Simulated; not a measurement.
# Ionisation potential and electron affinity of C3N4 (graphitic carbon nitride, triazine, flat), part 2 of 2

Aim: where the band edges of C3N4 (graphitic carbon nitride, triazine, flat) lie below the vacuum, level by level.

Density functionals and G0W0, plane waves, PAW, Coulomb interaction cut off across the vacuum. Known limits of the many-body steps: not at the basis limit; coarse mesh for a sheet.

So far. Step 6 (G0W0@PBE, 105 bands, 3×3×1 mesh): The gap on the mesh goes from 1.64 eV to 4.99 eV, a correction of +3.36 eV. The program marks an edge row as in doubt. Between the two edge states, bare exchange in place of the xc potential would open the gap by 9.79 eV, and correlation takes back 6.44 eV. Step 7 (G0W0@PBE, 270 bands, 3×3×1 mesh): Against the run with 3×3×1 mesh, 89 empty bands, screening to 19.5 eV, PAW set soft_1 files, the gap moves by −0.61 eV.

**8. G0W0@PBE, 562 bands, 3×3×1 mesh**

Level of this step: G0W0 on PBE, plane waves, PAW; PAW set soft_1.

File input.yaml:

```yaml
crystal:
  lattice:
    - [4.7816677628, 0.0, 0.0]
    - [-2.3908338814, 4.141045755, 0.0]
    - [0.0, 0.0, 23.2]
  atoms:
    - { symbol: C, position: [0.1865246384, 0.8432623192, 0.5] }
    - { symbol: C, position: [0.6567376808, 0.3134753616, 0.5] }
    - { symbol: C, position: [0.6567376808, 0.8432623192, 0.5] }
    - { symbol: "N", position: [0.3368037031, 0.1631962969, 0.5] }
    - { symbol: "N", position: [0.3368037031, 0.6736074062, 0.5] }
    - { symbol: "N", position: [0.8263925938, 0.1631962969, 0.5] }
    - { symbol: "N", position: [0.8333333333, 0.6666666667, 0.5] }
  periodic: [true, true, false]
kpoints:
  mp_grid: { grid: [3, 3, 1] }
hamiltonian:
  xc: pbe
  pseudopotentials: { kind: paw, paw: { folder: soft_1 } }
scf:
  occupations: { method: fixed }
  convergence: { dr2_threshold: 1.0e-10 }
gw:
  n_empty_bands: 546
  ecut_chi: 65.0
  qp_bands: [v2, c2]
  qp_kpoints: band_edges
  screening: { model: contour_deformation }
```

Started as:

```bash
$ dft run input.yaml --threads 4 --pin off --max-ram 17510MiB --backend cpu --events-out ev --progress --plain --runs-dir out
```

Numbers of over 12 decimals in the logs are rounded to 6 here.

What it wrote:

```text
[...]
Crystal: 7 atoms, lattice volume = 459.386 Å³
Basis set: ecut = 420 eV, 8879 PW (Γ)
Bands: 23, of which v1, the nominal top of the filled ones, is band 16 counted from 1 (15 counted from 0)
Symmetry: 12 space group operations
[...]
k-points: 3 of 9 (time reversal used)
[...]
1    18     -1.3325   -10.3459    -3.7964   -15.9934  0.7597     0.6492     0.5186  root ?
     2    15     -6.2090   -20.1413     2.0665   -17.5010  0.7584    -6.7887    -6.7827  root
     2    16     -5.5850   -23.7963     4.2766   -18.6326  0.7344    -6.4984    -6.4721  root
     2    17     -2.4985   -10.3651    -3.3549   -15.5509  0.7746    -0.5803    -0.6677  root
     2    18      0.0330   -10.7222    -4.6638   -17.2087  0.7144     2.1096     1.8557  root ?
[key lines of the parts left out:]
SCF converged after 11 iterations
Free energy (F): -2286.259150 eV
Fermi energy:    -4.516363 eV
```

Elapsed: 1.8 min, on 4 threads of Arm Neoverse V1, shared host; peak memory 4.6 GiB; 6.8 min of CPU time.

This step gave:

| Quantity | Value |
| --- | --- |
| bands summed | 562 |
| plane waves in the screening matrix | 553 |
| G0W0 gap on the mesh | 4.208 eV |
| k of the valence top | 0, 0, 0 |
| k of the conduction bottom | 0, 0, 0 |
| starting gap on the mesh | 1.638 eV |
| least direct G0W0 gap on the computed points | 4.208 eV |

Against the run with 3×3×1 mesh, 254 empty bands, screening to 39 eV, PAW set soft_1 files, the gap moves by −0.18 eV.

**9. G0W0@PBE, 1020 bands, 3×3×1 mesh**

Changes to input.yaml since step 8:

```diff
@@ -21,6 +21,5 @@
   occupations: { method: fixed }
-  convergence: { dr2_threshold: 1.0e-10 }
 gw:
-  n_empty_bands: 546
-  ecut_chi: 65.0
+  n_empty_bands: 1004
+  ecut_chi: 97.5
   qp_bands: [v2, c2]
```

What it wrote:

```text
[...]
Crystal: 7 atoms, lattice volume = 459.386 Å³
Basis set: ecut = 420 eV, 8879 PW (Γ)
Bands: 23, of which v1, the nominal top of the filled ones, is band 16 counted from 1 (15 counted from 0)
Symmetry: 12 space group operations
[...]
k-points: 3 of 9 (time reversal used)
[...]
1    17     -2.3147   -10.8054    -3.7116   -16.1048  0.7632    -0.6589    -0.7268  root
     1    18     -1.3322   -10.3459    -4.0625   -15.9934  0.7539     0.3414     0.2528  root
     2    15     -6.2087   -20.1411     1.8418   -17.5010  0.7505    -7.0201    -7.0070  root
     2    16     -5.5847   -23.7962     4.0773   -18.6326  0.7316    -6.7115    -6.6711  root
     2    17     -2.4983   -10.3651    -3.6247   -15.5508  0.7690    -0.8772    -0.9372  root
     2    18      0.0333   -10.7222    -4.9190   -17.2087  0.7082     1.7805     1.6008  root ?
[key lines of the parts left out:]
SCF converged after 9 iterations
Free energy (F): -2286.259150 eV
Fermi energy:    -4.516078 eV
```

The job ended after 6.2 min (4 threads; peak memory 11 GiB).

Numbers from this step:

```
bands summed                                 : 1020
plane waves in the screening matrix          : 985
G0W0 gap on the mesh                         : 4.178 eV
k of the valence top                         : 0, 0, 0
k of the conduction bottom                   : 0, 0, 0
starting gap on the mesh                     : 1.638 eV
least direct G0W0 gap on the computed points : 4.178 eV
```

Against the run with 3×3×1 mesh, 546 empty bands, screening to 65 eV, PAW set soft_1 files, the gap moves by −0.03 eV.

**10. Edges on one scale**

Energies in eV below the vacuum level of the top face. Times are wall times on 4 threads of Arm Neoverse V1, shared host. The host was busy with other work, so they are no guide to cost.

```
               level   mesh  ionisation potential  electron affinity  difference     time
                 PBE  6×6×1                  4.52               2.88        1.64      6 s
              r2SCAN  6×6×1                  4.83               2.77        2.05    9.1 s
               HSE06  3×3×1                  5.69               2.45        3.24     42 s
                PBE0  3×3×1                  6.09               2.08        4.01     39 s
 G0W0@PBE, 105 bands  3×3×1                  5.58               0.58        4.99    8.6 s
 G0W0@PBE, 270 bands  3×3×1                  5.24               0.85        4.38     31 s
 G0W0@PBE, 562 bands  3×3×1                  5.32               1.11        4.21  1.8 min
G0W0@PBE, 1020 bands  3×3×1                  5.55               1.38        4.18  6.2 min
```

**11. Outcome**

```yaml
pbe: IP 4.52 eV, EA 2.88 eV
r2scan: IP 4.83 eV, EA 2.77 eV
hse06: IP 5.69 eV, EA 2.45 eV
pbe0: IP 6.09 eV, EA 2.08 eV
g0w0_pbe_1020_bands_short_of_the_band_limit: IP 5.55 eV, EA 1.38 eV
estimated_g0w0_limit: IP 5.84 eV, EA 1.70 eV
known_limits: not at the basis limit; coarse mesh for a sheet
```

From 105 to 1020 bands the ionisation potential grows by −0.03 eV while the gap changes by −0.82 eV. A line in one over the bands estimates limits of 5.84 eV and 1.70 eV; the pair below gives 5.40 eV for the first, so the estimate is still climbing and is likely low. Against PBE, G0W0 at that limit moves the valence edge by −1.32 eV and the conduction edge by +1.18 eV. Absolute G0W0 levels, the valence edge above all, usually converge more slowly with bands than the gap, and all values hold for this one mesh. The mesh in the plane is coarse for a sheet; gap and any exciton binding can still move on denser ones. The program marks a band-edge row as in doubt, so the gap is less sure than its digits.

[Paths, hosts, dates, memory and timing lines, banners, echoed tables and standing remarks are left out of the program output.]

[Logs are printed without paths, hosts, clocks, repeated set-up lines and the standing remarks that a program may print on its own settings, such as how far it seeks lower states.]

[Runs of the session that timed out or met a known fault of the program may be left out.]

[Cells called generated may have been cut or substituted from an entry of the Crystallography Open Database or the Materials Project.]

[Hosts, paths, dates, database ids (printed as entryN), source tags and the programs' standing remarks are cut or masked in the printed files.]
